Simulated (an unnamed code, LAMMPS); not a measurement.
# Al2O3 with crystalline order left by the classical run (155 atoms): from LDA to hybrid functionals, part 3 of 3

What does exact exchange change in Al2O3 with crystalline order left by the classical run (155 atoms)?

unnamed code; Kohn-Sham DFT, PBE, PAW (set soft_2), plane waves.

The cell: 62 Al and 93 O. The quench rate of 20 K/ps is orders of magnitude faster than experiment. The starting topology of bonds comes from the classical model. The Brillouin zone is sampled at Γ only, in a cell whose shortest periodic width is 11 Å.

So far. Step 7 (Functional PBE0): Forces differ from the reference by 78 meV/Å r.m.s., 18 % of their size; the pressure by -7.3 GPa and the gap by +2.6 eV. It took 9.6 min and 17 cycles; the reference's time can't be set against it, since the two runs asked for unlike analyses. Step 8 (Functional PBEsol): Forces differ from the reference by 24 meV/Å r.m.s., 5.5 % of their size; the pressure by -4.8 GPa and the gap by -0.099 eV.

## Step 9: Another try, on a changed input

A doubtful change is made on purpose, to see how the program answers.

This step: Kohn-Sham DFT, PBE, PAW (set soft_2), localised support functions (low), truncated density matrix (unnamed code).

Contents of input.yaml:

```yaml
crystal:
  lattice:
    - [11.3402, 0.0, 0.0]
    - [0.0, 11.3402, 0.0]
    - [0.0, 0.0, 11.3402]
  atoms:
    [... the 155 atom lines of step 3 ...]
kpoints:
  mp_grid: { grid: [1, 1, 1] }
hamiltonian:
  xc: pbe
scf:
  occupations: { method: fermi_dirac, width: 0.025 }
  eigensolver:
    kind:
      support_functions: { accuracy: low, density_matrix: { truncated: {} } }
  max_iter: 60
output:
  forces: true
  eigenvalues: true
  populations: true
```

Started as:

```sh
$ dft run input.yaml --threads 4 --pin off --max-ram 8192MiB --backend cpu --events-out ev --progress --plain --runs-dir out
```

Numbers of over 12 decimals in the logs are rounded to 6 here.

Output:

```text
Error: 2 input errors — fix all and re-run
  1. scf.eigensolver.kind.support_functions.density_matrix.truncated with output.eigenvalues: true / output.band_residual_tolerance — output.eigenvalues: true solves for levels over bands that are not computed with a truncated density matrix; leave output.eigenvalues out, or use density_matrix: full
  2. scf.eigensolver.kind.support_functions.density_matrix.truncated with output.populations / output.dos.projected / output.hubbard — populations and occupation matrices are of bands that are not computed with a truncated density matrix; use density_matrix: full
```

It took 0.04 s on 4 threads of Intel Xeon Platinum 8375C at 2.90GHz (Ice Lake), shared host; peak memory 0.075 GiB.

The run ended with an error.

The program's message: “Error: 2 input errors — fix all and re-run”

The fault in the input: levels asked of a truncated density matrix (support_functions.accuracy = "low" and support_functions.density_matrix.truncated = {}). The fix is to ask for no levels or populations, or keep the full density matrix.

## Step 10: With basis.ecutwfc = "58.8 Ry" and scf.initial_density.chi_scale = 0.3

Changed here: basis.ecutwfc = "58.8 Ry" and scf.initial_density.chi_scale = 0.3.

This step: Kohn-Sham DFT, PBE, PAW (set soft_2), plane waves (unnamed code).

input.yaml, the sections that differ from step 9:

```yaml
scf:
  occupations: { method: fermi_dirac, width: 0.025 }
  initial_density: { chi_scale: 0.3 }
output:
  forces: true
  stress: true
  populations: true
  dos:
    method: { smearing: { sigma: 0.1 } }
    de: 0.1
    projected: { site_lists: { Al: [Al], O: [O] } }
  eigenvalues: true
basis:
  ecutwfc: "58.8 Ry"
# crystal, kpoints, hamiltonian: as in step 9
```

Output:

```text
[...]
Crystal: 155 atoms, lattice volume = 1458.351 Å³
Basis set: ecut = 800.014756 eV, 74893 PW (Γ), exchange–correlation on 216×216×216 points (8 copies of the dense FFT grid, shifted against one another)
Bands: 527, of which v1, the nominal top of the filled ones, is band 372 counted from 1 (371 counted from 0)
Symmetry: 1 space group operations
[...]
k-points: 1
[...]
SCF iter   1: F=—  HF=-86309.069368 eV  |F-HF|=—  |Δ(HF+E_count)|=         —  Δρ=5.15e-2  dr2=3.41e1  ethr=3.10e-3  ⟨swp⟩=6.0  Hψ=2283  notcnv=0  defer=73
[...]
SCF iter   9: F=-86308.988894 eV  HF=-86308.988894 eV  |F-HF|=2.85e-8  |Δ(HF+E_count)|=   1.35e-7  Δρ=2.15e-6  dr2=5.99e-8  ethr=1.34e-11  ⟨swp⟩=22.0  Hψ=3407  notcnv=0
SCF 1 converged in 9 iterations: F = -86308.988894 eV  dr2 = 5.99e-8
[...]
SCF converged after 9 iterations
Free energy (F): -86308.988894 eV
[...]
Internal energy: -86308.988894 eV  (E = F + TS)
E sigma→0 (E₀):  -86308.988894 eV
Fermi energy:    9.343180 eV
[...]
--- Forces (eV/Å), atoms counted from 1 ---
  atom   1  Al     0.22042362    -0.39970864    -0.41195488
  atom   2  Al    -0.19050387    -0.09763957    -0.06386592
  atom   3  Al    -0.24767541     0.06489392    -0.29319683
  atom   4  Al    -0.10348844     0.09654460     0.21472901
  atom   5  Al    -0.35448102     0.01565184     0.34372868
  atom   6  Al     0.30230101    -0.43932142    -0.02934584
  atom   7  Al    -0.11556402    -0.17304571    -0.80931060
  atom   8  Al     0.17776089     0.04375619    -0.04541851
  atom   9  Al     0.36840866     0.09256600    -0.70415593
  atom  10  Al    -0.24140491     0.19332091    -0.48581478
  atom  11  Al    -0.40878110    -0.17287645    -0.82054335
  atom  12  Al     0.40065485    -0.26467299     0.47506306
  atom  13  Al     0.10170802     0.33612171    -0.04571922
  atom  14  Al     0.60256536    -0.28462665     0.34019728
[...]
atom 154  O      0.12036762    -0.48437284     0.39227867
  atom 155  O      0.11745815     0.66519706     0.58108334
  max |Σ_I F_I| component: 4.43e-5 eV/Å
--- Stress (GPa, compression-positive) ---
        4.251194      -2.659176       1.123006
       -2.659167       2.415294       2.293557
        1.123005       2.293544       9.970034
  P = ⅓ Tr σ = 5.5455 GPa (55.455 kbar)
--- Band table (eV) ---
[...]
--- Löwdin populations: 155 sites ---
  site symbol       q [e]
     0     Al      1.6672
     1     Al      1.6558
     2     Al      1.7337
[...]
154      O      6.8370
  spilling = 0.008166 (of n_electrons = 744.000000)
```

It took 70 s on 4 threads; peak memory 5.1 GiB.

Forces differ from the reference by 0.82 meV/Å r.m.s., 0.19 % of their size; the energy by -4.0 meV/atom. It took 70 s and 9 cycles; the reference's time can't be set against it, since the two runs asked for unlike analyses.

## Step 11: Cost against change

Differences are against the plane-wave reference (Kohn-Sham DFT, PBE, PAW (set soft_2), plane waves), whose r.m.s. force component is 0.436 eV/Å. Energies are set beside the reference only for runs with its functional, potentials and electron count. Times are for 4 threads of Intel Xeon Platinum 8375C at 2.90GHz (Ice Lake), shared host. The reference's time includes grids, which some other runs skip.

```tsv
run	Δ force, r.m.s. (meV/Å)	share of r.m.s. force (%)	Δ energy (meV/atom)	Δ pressure (GPa)	Δ gap (eV)	cycles	time	host memory (GiB)
reference	-	-	-	-	-	8	20 s	2.4
functional HSE06	77.4	17.7	-	-7.23	1.81	16	8.2 min	6.4
functional r2SCAN (500 eV)	61.2	14.0	-	-6.55	0.782	9	67 s	4.9
functional LDA	80.9	18.5	-	-10.9	-0.0768	9	20 s	2.3
functional PBE0	77.7	17.8	-	-7.28	2.57	17	9.6 min	6.4
functional PBEsol	23.8	5.46	-	-4.78	-0.0986	8	34 s	2.4
basis.ecutwfc = "58.8 Ry" and scf.initial_density.chi_scale = 0.3	0.818	0.188	-3.97	-0.0091	8.0e-4	9	70 s	5.1
```

## Step 12: What the reference run shows

With the settings judged, the reference run is read for its physics.

Neighbours are counted within 2.43 Å (O-Al).

Length of the force by element and coordination:

```tsv
element	coordination	atoms	mean length of the force (eV/Å)	spread	least	most
Al	all	62	0.553	0.246	0.169	1.18
Al	4	14	0.445	0.213	0.169	0.873
Al	5	23	0.526	0.231	0.211	0.935
Al	6	25	0.637	0.247	0.173	1.18
O	all	93	0.781	0.313	0.149	1.54
O	3	52	0.824	0.321	0.149	1.54
O	4	40	0.737	0.291	0.201	1.43
O	5	1	0.303	0	0.303	0.303
```

Löwdin charges by element and coordination (they lack the spilled electrons, 0.039 e an atom on average):

```tsv
element	coordination	atoms	mean charge (e)	spread	least	most
Al	all	62	1.32	0.0355	1.27	1.40
Al	4	14	1.37	0.0236	1.32	1.40
Al	5	23	1.33	0.0157	1.30	1.37
Al	6	25	1.29	0.0157	1.27	1.33
O	all	93	-0.817	0.0196	-0.859	-0.765
O	3	52	-0.831	0.0123	-0.859	-0.804
O	4	40	-0.800	0.0102	-0.829	-0.779
O	5	1	-0.765	0	-0.765	-0.765
```

Density of states as counts of states in windows of 1 eV (from the Fermi level), total and the larger projections:

```tsv
from (eV)	to (eV)	total	O p	Al p	Al s
-14	-10	0.0	0.0	0.0	0.0
-10	-9	11.7	8.6	0.8	2.0
-9	-8	61.7	46.0	5.5	8.4
-8	-7	68.6	52.7	9.1	4.3
-7	-6	77.4	62.7	9.5	2.6
-6	-5	92.0	79.6	8.4	1.6
-5	-4	108.4	100.0	5.3	0.7
-4	-3	95.7	91.5	2.1	0.3
-3	-2	42.0	40.7	0.6	0.1
-2	-1	0.5	0.5	0.0	0.0
-1	1	0.0	0.0	0.0	0.0
1	2	0.3	0.0	0.0	0.2
2	3	1.7	0.0	0.0	1.0
3	4	4.1	0.7	1.2	1.0
4	5	22.3	3.2	8.3	4.8
```

The curve was stored every 0.100 eV, coarse against its broadening of 0.08 eV, so these counts are rough.

Between -22 and -14 eV lie 186 more states.

The levels nearest the highest filled one (over half full), pooled over k-points and spins:

```tsv
level less the highest filled one (eV)	occupation
-0.477	2
-0.41	2
-0.404	2
-0.336	2
-0.137	2
0	2
4.10	0
5.92	0
6.00	0
6.07	0
6.13	0
6.22	0
```

Electrostatic potential energy in the ac plane at fractional y = 0.264, with atoms of Al and O within 0.2 Å of it. With pseudopotentials it is smooth inside the atoms' cores, unlike the true potential.

Ten even steps from '0' (-29 eV) to '9' (12 eV), each cell a mean:
```
44578998555578201799998655689986
76789999877899757999986566568998
98789999999999889999986566568999
95127888999999999999987655689999
96237778999999657887678888789999
99988888999996001655555883027999
99999998887776102656764771006999
99999984256668878855555886459999
99999995367678999987678999999999
88999999888889999999999999999999
55689999878899999999999985369986
77568788767899999999999950018865
77563015777899999966899862149865
55672005888999888500176555799986
78998568898778777500265675589854
79999765676227777877875675589722
99997566557668888999986556799977
99997567658999999999998888999989
99998655578999999988999999999989
99999888887899987656789999999767
89999999964699975565589999997101
89999999876799975676552269997101
66788998655689976555630028999867
44567887555578412778873258899986
```
Columns run along a (11.3 Å; values clipped at the 3rd and 97th percentile), rows up along c (11.3 Å). Atoms in or near the plane, at fractional coordinates: Al at (0.77, 0.91), Al at (0.57, 0.11), Al at (0.75, 0.37), Al at (0.22, 0.28), Al at (0.02, 0.49), Al at (0.63, 0.72), O at (0.81, 0.50), O at (0.71, 0.06), O at (0.94, 0.12), O at (0.82, 0.73), O at (0.47, 0.75), O at (0.59, 0.41).

Valence density in the ac plane at fractional y = 0.264, with atoms of Al and O within 0.2 Å of it. It is the smooth field of the valence electrons, not physical close to the nuclei.

Ten steps, logarithmic in the rise over the least value, from '0' (0.0 e/Å³) to '9' (6.2 e/Å³), each cell a mean:
```
11344322222235898631134432222211
22332211233323566420112111222211
35554211233222333211122100122111
47886321222212333212222222221112
46876321111124676422222235553112
24443222221136998631112358985311
01111235543236898631002368996310
00000257764324565421112246774200
11000256764211221111221123332111
22100134443211000001111123432112
22111222221111100000000257764222
10134554321111100122211369985321
11357986421111112466532368874322
32358997422332124699853245543344
53235765335664324699853112223567
63112333346776423466542001123678
42111111245664311122111222212466
21112100123332111110001122111233
10011111233321011221000011111232
31000112356531012221111110124666
52100012467642111111234432136898
53223222356542222101468864236898
43345432233333455422579985223565
22356542111235787532368864212222
```
Columns run along a (11.3 Å), rows up along c (11.3 Å). Atoms in or near the plane, at fractional coordinates: Al at (0.77, 0.91), Al at (0.57, 0.11), Al at (0.75, 0.37), Al at (0.22, 0.28), Al at (0.02, 0.49), Al at (0.63, 0.72), O at (0.81, 0.50), O at (0.71, 0.06), O at (0.94, 0.12), O at (0.82, 0.73), O at (0.47, 0.75), O at (0.59, 0.41).

Mean Löwdin charges: Al +1.32, O -0.82 e (they miss 0.81 % of the electrons, so they add up to more than the cell's charge). The largest share in the top eV of filled states is O p (98 % of the projected weight), and in the lowest eV of empty states Al s (60 % of the projected weight).

## Step 13: Local order

These statistics describe the geometry on which the runs were made.

Density 3.60 g/cm³, 9.409 Å³ an atom.

g(r), total and by pair (bins of 0.2 Å):

```tsv
r (Å)	total	O-O	O-Al	Al-Al
1.70	1.40	0.00	2.91	0.00
1.90	2.33	0.00	4.86	0.00
2.10	0.46	0.00	0.96	0.00
2.30	0.16	0.02	0.31	0.00
2.50	0.56	1.24	0.24	0.00
2.70	1.67	3.75	0.27	1.18
2.90	1.46	2.90	0.24	1.85
3.10	1.14	1.13	0.50	3.04
3.30	1.12	0.45	1.15	2.55
3.50	0.98	0.41	1.42	0.94
3.70	0.94	0.56	1.34	0.62
3.90	0.73	0.45	0.99	0.57
4.10	0.67	0.36	0.95	0.53
4.30	1.08	0.66	1.57	0.54
4.50	1.07	0.89	1.37	0.55
4.70	1.09	1.41	1.01	0.63
4.90	1.06	1.70	0.66	0.81
5.10	1.14	1.62	0.71	1.35
5.30	0.97	1.25	0.63	1.35
5.50	1.01	1.09	0.78	1.53
```

Bonds by pair of elements; cutoffs follow the first minimum of g(r), held within bounds set by covalent radii, and pairs that aren't listed don't count as bonded:

```tsv
pair A-B	cutoff (Å)	bonds	mean length (Å)	spread (Å)	shortest (Å)	B about A	A about B
O-Al	2.43	321	1.90	0.151	1.7	3.45	5.18
```

How many atoms have how many bonded neighbours:

```tsv
element	mean	3	4	5	6
Al	5.18	0	14	23	25
O	3.45	52	40	1	0
```

Oxygen atoms by the number of network formers (Si, P, Ge, B, Al, As, Ga) bound to them:

```tsv
network formers bound to O	O atoms	per cent
0	0	0
1	0	0
2	0	0
3	52	55.9
4	40	43
5	1	1.1
```

Network units: each former by its oxygen neighbours and how many of them bridge to another former:

```tsv
former	O neighbours	bridging O	atoms
Al	4	4	14
Al	5	5	23
Al	6	6	25
```

Rings of the network by King's shortest-path rule, up to 12 atoms, one path for each pair of neighbours; H, halogens, alkali and alkaline-earth atoms are left out, and the last column divides by all other atoms, bonded or not:

```tsv
ring size (atoms)	rings	per network atom
4	83	0.535
6	228	1.47
8	133	0.858
10	2	0.013
```

For some of the pairs, g(r) has its first main peak near 2.7 Å (O-O), 1.8 Å (O-Al) and 3.2 Å (Al-Al). With the cutoffs above, 40 % of Al atoms have 6 and 56 % of O atoms have 3 bonded neighbours. 0 % of the oxygens bridge two formers (Al) and 0 % are non-bridging; 56 % join three; 43 % join four; 1 % join five. The commonest Al unit has 6 oxygens, 6 of them shared with other formers (25 of 62 atoms). Rings of 6 atoms are the most common (51 % of those counted); sizes run from 4 to 10.

Local excerpt of 14 atoms (numbers count through the whole input) about Al23, which has 4 bonded neighbours where the commonest count for Al is 6; x, y, z are measured from there.

```tsv
atom	x	y	z	distance (Å)	bonds	Löwdin charge (e)	Fx	Fy	Fz (eV/Å)
Al23	0.00	0.00	0.00	0.00	4	1.35	0.33	0.61	0.08
O112	-1.23	-1.25	-0.16	1.76	3	-0.83	0.41	-0.51	-0.89
O71	1.48	-0.62	0.85	1.81	3	-0.81	0.11	-0.34	0.56
O94	-1.12	1.40	0.31	1.82	4	-0.81	-0.01	0.37	0.58
O135	0.82	0.47	-1.59	1.85	3	-0.82	-0.22	-0.55	-0.40
O102	-0.43	0.24	2.54	2.59	3	-0.82	0.39	-0.03	-0.29
O87	1.51	1.99	0.98	2.69	3	-0.81	0.12	-0.47	0.18
Al58	1.44	0.52	2.37	2.83	6	1.27	0.14	-0.08	-0.37
Al27	-0.93	-1.75	-2.04	2.84	5	1.33	-0.01	0.34	-0.05
O127	0.72	-2.59	-1.31	2.99	3	-0.83	-1.24	0.91	-0.11
Al59	1.96	1.83	-1.42	3.03	4	1.32	0.18	0.29	0.29
Al52	-1.58	1.57	2.20	3.13	5	1.33	-0.07	0.25	-0.45
O154	-2.07	-0.31	-2.48	3.24	3	-0.83	0.12	-0.48	0.39
Al22	-2.79	-1.58	0.58	3.26	4	1.38	0.02	-0.21	0.06
```

The column of bonds counts only the pairs O-Al within 2.43 Å; other neighbours, such as metal atoms beside each other in a compound, aren't counted, and periodic images can show an atom twice.

## Step 14: What came out

```json
{"free energy per atom": "-556.8282 eV/atom", "pressure": "5.555 GPa", "r.m.s. force component": "0.4363 eV/Å", "gap (highest filled to lowest empty level)": "4.098 eV", "wall time of the 7 DFT runs": "21 min"}
```

**Reading.** In order of size, the gap is 4.00 eV (PBEsol), 4.02 eV (LDA), 4.10 eV (PBE), 4.88 eV (r2SCAN), 5.91 eV (HSE06) and 6.67 eV (PBE0). Among the changes of functional, dispersion, potentials or spin set against this reference, functional LDA moves the forces most, by 81 meV/Å r.m.s. (19 %). The gap changes by +1.81 eV with HSE06.

Between filled and empty levels lie 4.10 eV (at Γ alone); a semilocal functional tends to put such gaps too low. In a disordered cell it changes from sample to sample, and tail or defect levels can set it. With the cutoffs above, 40 % of Al atoms have 6 and 56 % of O atoms have 3 bonded neighbours. 0 % of the oxygens bridge two formers (Al) and 0 % are non-bridging; 56 % join three; 43 % join four; 1 % join five.

**Limits.** The geometry was minimised with a classical potential after classical dynamics and isn't relaxed at this level: its force components are 0.44 eV/Å r.m.s. The stress is far from hydrostatic: its diagonal is 4.3, 2.4, 10.0 GPa, compression counted positive. The pressure of 5.6 GPa belongs to a cell and atoms that aren't relaxed at this level.

Against the measurements quoted at the start:

```tsv
quantity	measured	this cell	difference	method of the measurement
number of O about Al	4.73	5.18	+9.5 %	27Al MAS NMR
```

The cell differs from the measured neighbour counts by up to 9.5 %. The network comes from the model that made the cell; DFT did not move the atoms, so distances and counts test that model. Our coordination numbers hang on a cutoff, and experiments count neighbours in their own ways.

[Logs are printed without paths, hosts, clocks, repeated set-up lines and the standing remarks that a program may print on its own settings, such as how far it seeks lower states.]

[Hosts, paths, dates, database ids (printed as entryN), source tags and the programs' standing remarks are cut or masked in the printed files.]
